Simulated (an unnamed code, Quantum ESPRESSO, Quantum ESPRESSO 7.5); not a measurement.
# graphene, 4×4 cell, one C replaced by S: simulated STM images

Wanted: constant-height and constant-current maps of graphene, 4×4 cell, one C replaced by S.

Method: plane-wave DFT, PBEsol, GBRV ultrasoft pseudopotentials (geometry and cross-check by the unnamed code with PAW datasets; geometry under PBE), in Quantum ESPRESSO 7.5.

Report form: the programs' logs are mostly left out.

## (1) The starting structure

The cell holds 32 atoms: 1 S and 31 C. Cell: a = 9.868 Å, b = 9.868 Å, c = 15.000 Å, α = 90.0°, β = 90.0°, γ = 120.0°. It derives from C. Vacuum lies along c.

## (2) Geometry from the unnamed code

The geometry comes first, from a plane-wave PAW code, so that the later runs on this slab share one structure.

Input file input.yaml:

```yaml
crystal:
  lattice:
    - [9.868, 0.0, 0.0]
    - [-4.934, 8.5459386845, 0.0]
    - [0.0, 0.0, 15.0]
  atoms:
    - { symbol: S, position: [0.1666666667, 0.0833333333, 0.5] }
    - { symbol: C, position: [0.1666666667, 0.3333333333, 0.5] }
    - { symbol: C, position: [0.1666666667, 0.5833333333, 0.5] }
    - { symbol: C, position: [0.1666666667, 0.8333333333, 0.5] }
    - { symbol: C, position: [0.4166666667, 0.0833333333, 0.5] }
    - { symbol: C, position: [0.4166666667, 0.3333333333, 0.5] }
    - { symbol: C, position: [0.4166666667, 0.5833333333, 0.5] }
    - { symbol: C, position: [0.4166666667, 0.8333333333, 0.5] }
[... 20 atom lines left out ...]
    - { symbol: C, position: [0.8333333333, 0.1666666667, 0.5] }
    - { symbol: C, position: [0.8333333333, 0.4166666667, 0.5] }
    - { symbol: C, position: [0.8333333333, 0.6666666667, 0.5] }
    - { symbol: C, position: [0.8333333333, 0.9166666667, 0.5] }
kpoints:
  mp_grid: { grid: [3, 3, 1] }
hamiltonian:
  xc: pbe
scf:
  occupations: { method: fermi_dirac, width: 0.05 }
  convergence: { dr2_threshold: 1.0e-08 }
relax:
  f_tol: 0.02
output:
  write_potential: true
  write_density: true
  volumetric_format: npy
```

Command:

```console
> dft run input.yaml --threads 4 --pin off --max-ram 8192MiB --backend cpu --events-out ev --progress --plain --runs-dir out
```

The job ended after 53 s (4 threads of Arm Neoverse V2, shared host; peak memory 2 GiB).

Step by step:

```tsv
step	energy less that of the first step (eV)	largest force component (eV/Å)
1	0.0000	13.4247
2	-2.4711	7.1672
3	-3.5629	2.5279
4	-3.7164	1.0402
5	-3.7729	0.0679
6	-3.7731	0.0136
```

The atoms that moved most (Å):

```tsv
atom	dx	dy	dz	length
C17	-0.181	0.104	0.000	0.209
C21	0.181	0.104	0.000	0.209
C20	0.000	-0.209	0.000	0.209
C4	0.031	-0.059	0.000	0.067
C6	0.036	0.056	0.000	0.067
C2	-0.036	0.056	0.000	0.067
C5	0.067	0.003	0.000	0.067
C16	-0.031	-0.059	0.000	0.067
```

The relaxation lowers the energy by 118 meV an atom.

Read from the output:

| Quantity | Value |
| --- | --- |
| free energy | -8675.1259 eV |
| energy at zero smearing | -8675.1105 eV |
| smearing term TS | 0.03066 eV |
| Fermi energy | -0.7272 eV |
| gap by band count | 0.1258 eV |
| symmetry operations | 12 |

## (3) Self-consistent run

Both faces are alike, so no dipole correction is needed.

Level of this step: plane-wave DFT, PBEsol, GBRV ultrasoft pseudopotentials (Quantum ESPRESSO 7.5).

Input file scf.in:

```
&control
  prefix = 'scf'
  outdir = './out'
  pseudo_dir = './pseudo'
  calculation = 'scf'
  tprnfor = .true.
/
&system
  ibrav = 0
  nat = 32
  ntyp = 2
  ecutwfc = 40
  ecutrho = 200
  occupations = 'smearing'
  smearing = 'gaussian'
  degauss = 0.01
/
&electrons
  conv_thr = 1e-07
  mixing_beta = 0.4
  electron_maxstep = 120
  mixing_mode = 'local-TF'
/
ATOMIC_SPECIES
  S   32.0600  s_pbesol_v1.4.uspp.F.UPF
  C   12.0110  c_pbesol_v1.2.uspp.F.UPF
CELL_PARAMETERS angstrom
  9.86799999997411 0.00000000000000 0.00000000000000
  -4.93399999998706 8.54593868452242 0.00000000000000
  0.00000000000000 0.00000000000000 15.00000000000000
ATOMIC_POSITIONS crystal
  S   0.166666666667 0.083333333333 0.500000000000
  C   0.166348890201 0.339923140197 0.500000000000
  C   0.167590270622 0.583795135311 0.500000000000
  C   0.166348890201 0.826425750003 0.500000000000
  C   0.423574249997 0.083651109799 0.500000000000
  C   0.423574249997 0.339923140197 0.500000000000
  C   0.416850607287 0.583701214573 0.500000000000
  C   0.416850607287 0.833149392713 0.500000000000
[... 20 atom lines left out ...]
  C   0.830507329911 0.167786831354 0.500000000000
  C   0.833333333333 0.416666666667 0.500000000000
  C   0.830507329911 0.662720498557 0.500000000000
  C   0.830791084218 0.915395542109 0.500000000000
K_POINTS automatic
  3 3 1 0 0 0
```

Command:

```console
> OMP_NUM_THREADS=1 mpirun -n 4 pw.x -nk 1 -in scf.in > scf.out
```

Numbers from this step:

```
free energy             : -5160.7233 eV
energy at zero smearing : -5160.7052 eV
Fermi energy            : -0.8112 eV
```

By routine:

```tsv
routine	calls
PWSCF	1
electrons	1
c_bands	15
cegterg	45
h_psi	310
fftw	21092
vloc_psi	310
sum_band	15
calbec	367
h_psi:calbec	310
add_vuspsi	310
s_psi	310
mix_rho	15
newd	16
```

## (4) Electrostatic potential

The electrostatic potential (plot_num = 11) is written and averaged over planes.

Input file pot.in:

```
&inputpp
  prefix = 'scf'
  outdir = './out'
  filplot = 'pot.dat'
  plot_num = 11
/
```

Command:

```console
> OMP_NUM_THREADS=1 mpirun -n 4 pp.x -in pot.in > pot.out
```

Read from the output:

| Quantity | Value |
| --- | --- |
| work function of the upper face | 3.430 eV |
| slope of the potential above | -1.66e-5 eV/Å |
| upper vacuum line continued to the top atoms, over the Fermi level | 3.430 eV |
| work function of the lower face | 3.430 eV |
| slope of the potential below | -4.35e-5 eV/Å |
| lower vacuum line continued to the bottom atoms, over the Fermi level | 3.429 eV |

Electrostatic potential energy of an electron; zero at the Fermi level. Table of potential energy, planar mean by z:

```tsv
z (Å)	potential energy, planar mean (eV)
0.0	3.43
0.5	3.43
1.0	3.43
1.5	3.43
2.0	3.43
2.5	3.43
3.0	3.43
3.5	3.43
4.0	3.43
4.5	3.43
5.0	3.42
5.5	3.36
6.0	3.00
6.5	0.906
7.0	-10.6
7.5	-30.5
8.0	-10.6
8.5	0.906
9.0	3.00
9.5	3.36
10.0	3.42
10.5	3.43
11.0	3.43
11.5	3.43
12.0	3.43
12.5	3.43
13.0	3.43
13.5	3.43
14.0	3.43
14.5	3.43
```

The vacuum is flat to 0.1 meV/Å, so its level is well defined. Inside the slab the curve depends on the local part of the pseudopotentials; only the vacuum level has a meaning of its own.

## (5) Non-self-consistent run on a denser mesh

An energy window needs more k-points and empty bands than the ground state, and tightly converged tails in the vacuum.

nscf.in, as its differences from the input of step 3:

```diff
@@ -1,7 +1,6 @@
 &control
-  prefix = 'scf'
+  prefix = 'nscf'
   outdir = './out'
   pseudo_dir = './pseudo'
-  calculation = 'scf'
-  tprnfor = .true.
+  calculation = 'nscf'
 /
@@ -16,5 +15,6 @@
   degauss = 0.01
+  nbnd = 90
 /
 &electrons
-  conv_thr = 1e-07
+  conv_thr = 1e-09
   mixing_beta = 0.4
@@ -22,2 +22,3 @@
   mixing_mode = 'local-TF'
+  diago_full_acc = .true.
 /
@@ -64,2 +65,2 @@
 K_POINTS automatic
-  3 3 1 0 0 0
+  5 5 1 0 0 0
```

Command:

```console
> cp -r out/scf.save out/nscf.save
> cp out/scf.xml out/nscf.xml
> OMP_NUM_THREADS=1 mpirun -n 4 pw.x -nk 1 -in nscf.in > nscf.out
```

Read from the output:

| Quantity | Value |
| --- | --- |
| Fermi energy | -0.7892 eV |

By routine:

```tsv
routine	calls
PWSCF	1
electrons	1
c_bands	1
cegterg	25
h_psi	503
vloc_psi	503
fftw	32904
h_psi:calbec	503
calbec	503
add_vuspsi	503
s_psi	503
cdiaghg	478
init_run	1
g_psi	473
```

## (6) States from -1 to 0 eV

plot_num = 10 sums |ψ|² between emin and emax. In the Tersoff-Hamann picture the current is taken as proportional to this sum, best at low bias; filled states show at negative sample bias.

Input file ildos0.in:

```
&inputpp
  prefix = 'nscf'
  outdir = './out'
  filplot = 'ildos0.dat'
  plot_num = 10
  emin = -1.7892
  emax = -0.7892
/
```

Command:

```console
> OMP_NUM_THREADS=1 mpirun -n 4 pp.x -in ildos0.in > ildos0.out
```

This step gave:

| Item | Value |
| --- | --- |
| corrugation, -1 to 0 eV, current set at 2.5 Å | 1.195 Å |
| decay constant κ of the states from -1 to 0 eV (the density falls as exp(−2κz)) | 1.617 Å⁻¹ |

Window -1 to 0 eV. Table of planar mean of the window's density by height over the top atom:

```tsv
height over the top atom (Å)	planar mean of the window's density (e/Å³)
1.50	0.00119
1.70	6.0e-4
1.90	3.0e-4
2.10	1.5e-4
2.30	7.3e-5
2.50	3.6e-5
2.70	1.8e-5
2.90	9.2e-6
3.10	4.8e-6
3.30	2.5e-6
3.50	1.3e-6
3.70	6.9e-7
3.90	3.8e-7
4.10	2.4e-7
4.30	1.6e-7
4.50	1.0e-7
4.70	5.1e-8
4.90	1.4e-8
```

Density over a1 and a2. Window -1 to 0 eV about the Fermi level; constant height, 2.5 Å over the top atom.

Ten even steps from '0' (0.07 × 1e-4 e/Å³) to '9' (2.68 × 1e-4 e/Å³), each cell a mean:
```
011111001223210001110001232210
000000002343210012210013443100
111100012332100112100123331000
222100012221000111100112210001
221000001000011111000001000011
110000000011111111110000000001
000000000122111122210000000000
000000001121101112110000000000
000000011110000011100000000000
000000000000000000000000000000
000000000112210000000000000000
000000001233210000000000011000
000000012343210000000000111000
000000012321000000000001110000
000000011110000000000000000000
011100001000011100000000000000
122100011001222100000000000000
221002331001221000000000000011
110136652001110000000000000011
001489852000000000000000000000
014799631000000000000000000000
124555311001110000010000011100
```
Columns: a1 from 0 to 0.979; rows upwards: a2 from 0 to 0.979.

Tip height over the top atom over a1 and a2. Window -1 to 0 eV about the Fermi level; constant current, set by the mean density at 2.5 Å.

Ten even steps from '_' (2.01 Å) to '@' (3.09 Å), each cell a mean:
```
--==++++++==----++********++--::--++++++--::--++**##****==--
..------::____--**######**==----++++++==----++**######++::__
==++++==--....==**####**++----==++++++----==**####**++::__::
++**++==--..::==****++==--::==++++++==::::==++****==::..--==
++++++==::::::--====------==++++++++==------====--::::--==++
====----::::....::--====++++++++++++++==--::....::::----====
::::----::....::==++++++++++++++++**++++--::....::----::::::
::------::::::==++++++++======++++++++==--::..::------::::::
--::::::::::--========--::::--========--::::::::::----------
::....::::::::::------------------::::::::......::----------
......::::......::==++**++++--......::::::......::--==----::
..::::::::....--++**####**++--....::::::::....::--====--::..
::------::::::==**######**==::::::------::----========----::
::------::..::==**##**++--::::--------------============----
::--------....--++++--....--------::::--------------------::
--==++==--____--==::__..--++++==::..::----::::::::------::::
++**++==--..--++==..::==++**++==--::::--::......::----::::--
**++++==--++####++----++**++++==--------::....::::------==++
++====++##%%@@%%**==--==++====--------::::..::::--------==++
::--++%%@@@@@@%%**--::::::::::::::::::::::::::::::::::::::::
::++##@@@@@@@@##++..____..::::......::--::::....::::::..____
++**##%%%%%%##**==----======--....--====--::..::--======----
```
Columns: a1 from 0 to 0.979; rows upwards: a2 from 0 to 0.979.

Density of the states in the window in the ca plane at fractional y = 0.082, with atoms of S and C within 0.2 Å of it.

Ten steps, logarithmic in the rise over the least value, from '0' (0.00 Å⁻³) to '9' (0.11 Å⁻³), each cell a mean:
```
000000000000000001344244210000000000000000
000000000000000001356565310000000000000000
000000000000000001355464210000000000000000
000000000000000001233133210000000000000000
000000000000000001232122100000000000000000
000000000000000001221022100000000000000000
000000000000000001233133100000000000000000
000000000000000001355464210000000000000000
000000000000000001244353200000000000000000
000000000000000001222122100000000000000000
000000000000000001222022100000000000000000
000000000000000001232133200000000000000000
000000000000000001344354210000000000000000
000000000000000001356565210000000000000000
000000000000000001355354310000000000000000
000000000000000001343144210000000000000000
000000000000000001232133200000000000000000
000000000000000012453144321000000000000000
000000000000000125787588642100000000000000
000000000000000136898799753100000000000000
000000000000000135897699742100000000000000
000000000000000124565366531000000000000000
000000000000000001332133210000000000000000
000000000000000001243133210000000000000000
```
Columns run along c (15.0 Å), rows up along a (9.9 Å). Atoms in or near the plane, at fractional coordinates: S at (0.50, 0.17), C at (0.50, 0.42), C at (0.50, 0.67), C at (0.50, 0.91).

Shared out to the nearest atoms, the density of the states in the window has 90 % on C; its largest share on one atom is 10 % (S1), and it takes 20 of the 32 atoms to pass 80 %.

## (7) States from 0 to 1 eV

Input file ildos1.in:

```
&inputpp
  prefix = 'nscf'
  outdir = './out'
  filplot = 'ildos1.dat'
  plot_num = 10
  emin = -0.7892
  emax = 0.2108
/
```

Command:

```console
> OMP_NUM_THREADS=1 mpirun -n 4 pp.x -in ildos1.in > ildos1.out
```

Numbers from this step:

```
corrugation, 0 to 1 eV, current set at 2.5 Å                                   : 0.4940 Å
decay constant κ of the states from 0 to 1 eV (the density falls as exp(−2κz)) : 1.678 Å⁻¹
```

Window 0 to 1 eV. Table of planar mean of the window's density by height over the top atom:

```tsv
height over the top atom (Å)	planar mean of the window's density (e/Å³)
1.50	0.00377
1.70	0.00198
1.90	0.00102
2.10	5.3e-4
2.30	2.7e-4
2.50	1.4e-4
2.70	7.0e-5
2.90	3.5e-5
3.10	1.8e-5
3.30	9.3e-6
3.50	4.7e-6
3.70	2.4e-6
3.90	1.2e-6
4.10	6.9e-7
4.30	4.4e-7
4.50	2.5e-7
4.70	1.1e-7
4.90	1.1e-8
```

Density over a1 and a2. Window 0 to 1 eV about the Fermi level; constant height, 2.5 Å over the top atom.

Values in units of 1e-4 e/Å³, 12 rows by 16 columns, each cell a mean:
```
2.1 1.9 1.9 2.2 2.1 1.7 1.4 1.3 1.1 0.9 0.9 1.1 1.3 1.6 1.9 2.1
1.0 1.0 1.3 1.9 1.8 1.1 0.7 0.9 1.1 1.1 1.0 0.7 1.0 1.7 1.9 1.4
0.8 0.9 1.5 2.0 1.6 1.0 1.0 1.1 1.0 1.1 1.0 1.0 1.7 2.0 1.4 0.9
1.0 1.1 1.5 1.5 1.0 1.0 1.2 1.1 1.1 1.1 0.9 1.2 1.6 1.3 1.0 1.0
1.2 1.3 1.3 0.9 0.8 1.0 1.0 1.0 1.0 0.8 0.8 1.3 1.4 1.2 1.3 1.4
1.4 1.4 1.3 1.3 1.3 0.9 0.7 1.1 1.3 1.2 1.3 1.4 1.4 1.4 1.4 1.4
1.3 1.3 1.5 2.0 1.8 1.2 1.4 1.9 1.7 1.3 1.3 1.4 1.1 0.7 0.9 1.3
1.0 1.0 1.5 1.9 1.9 1.8 1.9 1.6 1.1 1.0 1.4 1.5 1.0 0.9 1.4 1.4
0.9 0.9 1.3 2.0 2.3 1.9 1.2 0.9 1.0 1.1 1.4 1.4 1.3 1.4 1.3 1.1
0.8 1.2 1.9 2.4 2.3 1.6 0.9 0.8 0.9 1.0 1.3 1.4 1.4 1.1 1.0 0.9
1.5 2.0 1.6 1.6 2.0 1.6 1.2 1.3 1.5 1.4 1.3 1.3 1.4 1.5 1.4 1.2
2.5 2.1 1.7 2.2 2.5 2.0 1.9 2.0 1.7 1.1 0.8 1.2 1.8 2.1 1.9 2.0
```
Columns: a1 from 0 to 0.979; rows upwards: a2 from 0 to 0.979.

Tip height over the top atom over a1 and a2. Window 0 to 1 eV about the Fermi level; constant current, set by the mean density at 2.5 Å.

Values in Å, 12 rows by 16 columns, each cell a mean:
```
2.64 2.59 2.61 2.66 2.63 2.56 2.50 2.47 2.42 2.37 2.37 2.43 2.49 2.54 2.60 2.65
2.42 2.42 2.49 2.59 2.58 2.42 2.31 2.39 2.45 2.45 2.40 2.31 2.40 2.56 2.59 2.50
2.36 2.38 2.53 2.62 2.54 2.40 2.41 2.43 2.41 2.44 2.41 2.41 2.56 2.61 2.50 2.38
2.39 2.43 2.53 2.51 2.40 2.42 2.46 2.42 2.44 2.44 2.38 2.45 2.55 2.49 2.40 2.41
2.46 2.49 2.49 2.39 2.33 2.41 2.41 2.41 2.42 2.35 2.36 2.48 2.50 2.47 2.49 2.50
2.51 2.51 2.50 2.48 2.47 2.38 2.31 2.42 2.48 2.47 2.49 2.51 2.51 2.50 2.50 2.51
2.49 2.48 2.54 2.61 2.57 2.46 2.50 2.60 2.57 2.49 2.48 2.51 2.44 2.32 2.38 2.49
2.42 2.42 2.53 2.61 2.60 2.59 2.60 2.54 2.44 2.42 2.50 2.52 2.40 2.37 2.50 2.51
2.38 2.37 2.49 2.63 2.68 2.60 2.45 2.37 2.39 2.44 2.50 2.51 2.49 2.50 2.49 2.44
2.36 2.46 2.60 2.68 2.67 2.54 2.40 2.35 2.39 2.42 2.48 2.51 2.50 2.45 2.40 2.37
2.53 2.61 2.55 2.55 2.62 2.56 2.46 2.49 2.52 2.51 2.49 2.50 2.52 2.53 2.50 2.46
2.70 2.64 2.56 2.66 2.70 2.62 2.60 2.62 2.56 2.42 2.37 2.46 2.58 2.62 2.60 2.63
```
Columns: a1 from 0 to 0.979; rows upwards: a2 from 0 to 0.979.

## (8) States from -0.4 to 0.4 eV

Input file ildos2.in:

```
&inputpp
  prefix = 'nscf'
  outdir = './out'
  filplot = 'ildos2.dat'
  plot_num = 10
  emin = -1.1892
  emax = -0.3892
/
```

Command:

```console
> OMP_NUM_THREADS=1 mpirun -n 4 pp.x -in ildos2.in > ildos2.out
```

Read from the output:

```
corrugation, -0.4 to 0.4 eV, current set at 2.5 Å                                   : 0.7882 Å
decay constant κ of the states from -0.4 to 0.4 eV (the density falls as exp(−2κz)) : 1.647 Å⁻¹
```

Window -0.4 to 0.4 eV. The planar mean of the window's density by height over the top atom:

```tsv
height over the top atom (Å)	planar mean of the window's density (e/Å³)
1.50	0.00210
1.70	0.00108
1.90	5.4e-4
2.10	2.7e-4
2.30	1.4e-4
2.50	6.9e-5
2.70	3.5e-5
2.90	1.8e-5
3.10	9.1e-6
3.30	4.7e-6
3.50	2.4e-6
3.70	1.3e-6
3.90	6.6e-7
4.10	4.0e-7
4.30	2.7e-7
4.50	1.6e-7
4.70	8.0e-8
4.90	1.8e-8
```

Tip height over the top atom over a1 and a2. Window -0.4 to 0.4 eV about the Fermi level; constant current, set by the mean density at 2.5 Å.

Values in Å, 12 rows by 16 columns, each cell a mean:
```
2.40 2.50 2.46 2.39 2.56 2.72 2.70 2.48 2.40 2.49 2.44 2.38 2.62 2.75 2.66 2.41
2.52 2.53 2.41 2.49 2.69 2.67 2.40 2.35 2.58 2.61 2.37 2.33 2.65 2.72 2.54 2.41
2.58 2.49 2.45 2.54 2.52 2.39 2.41 2.57 2.63 2.57 2.38 2.36 2.55 2.54 2.44 2.51
2.35 2.33 2.40 2.37 2.37 2.54 2.63 2.61 2.63 2.61 2.44 2.33 2.41 2.37 2.32 2.38
2.38 2.44 2.46 2.33 2.39 2.48 2.40 2.39 2.49 2.43 2.35 2.44 2.45 2.38 2.41 2.42
2.42 2.51 2.46 2.35 2.39 2.42 2.39 2.40 2.37 2.35 2.47 2.50 2.40 2.39 2.43 2.39
2.40 2.41 2.41 2.52 2.66 2.73 2.70 2.59 2.44 2.39 2.42 2.40 2.32 2.30 2.31 2.35
2.33 2.35 2.44 2.53 2.66 2.67 2.56 2.47 2.36 2.32 2.42 2.44 2.34 2.32 2.43 2.43
2.47 2.53 2.40 2.35 2.46 2.34 2.45 2.54 2.44 2.36 2.42 2.40 2.34 2.40 2.41 2.39
2.59 2.51 2.48 2.66 2.57 2.42 2.57 2.57 2.39 2.32 2.42 2.47 2.45 2.36 2.32 2.49
2.41 2.59 2.87 2.89 2.63 2.39 2.45 2.46 2.40 2.41 2.47 2.48 2.43 2.40 2.43 2.44
2.51 2.79 2.87 2.76 2.50 2.40 2.55 2.57 2.43 2.33 2.33 2.34 2.47 2.59 2.54 2.38
```
Columns: a1 from 0 to 0.979; rows upwards: a2 from 0 to 0.979.

[end of part 1 of 2]

[Logs are printed without paths, hosts, clocks, repeated set-up lines and the standing remarks that a program may print on its own settings, such as how far it seeks lower states.]

[Hosts, paths, dates, database ids (printed as entryN), source tags and the programs' standing remarks are cut or masked in the printed files.]

[Maps of the electrostatic potential energy from the unnamed code leave out the sawtooth potential of an applied field or a dipole correction, so their vacuum need not be flat; planar profiles and work functions include it.]
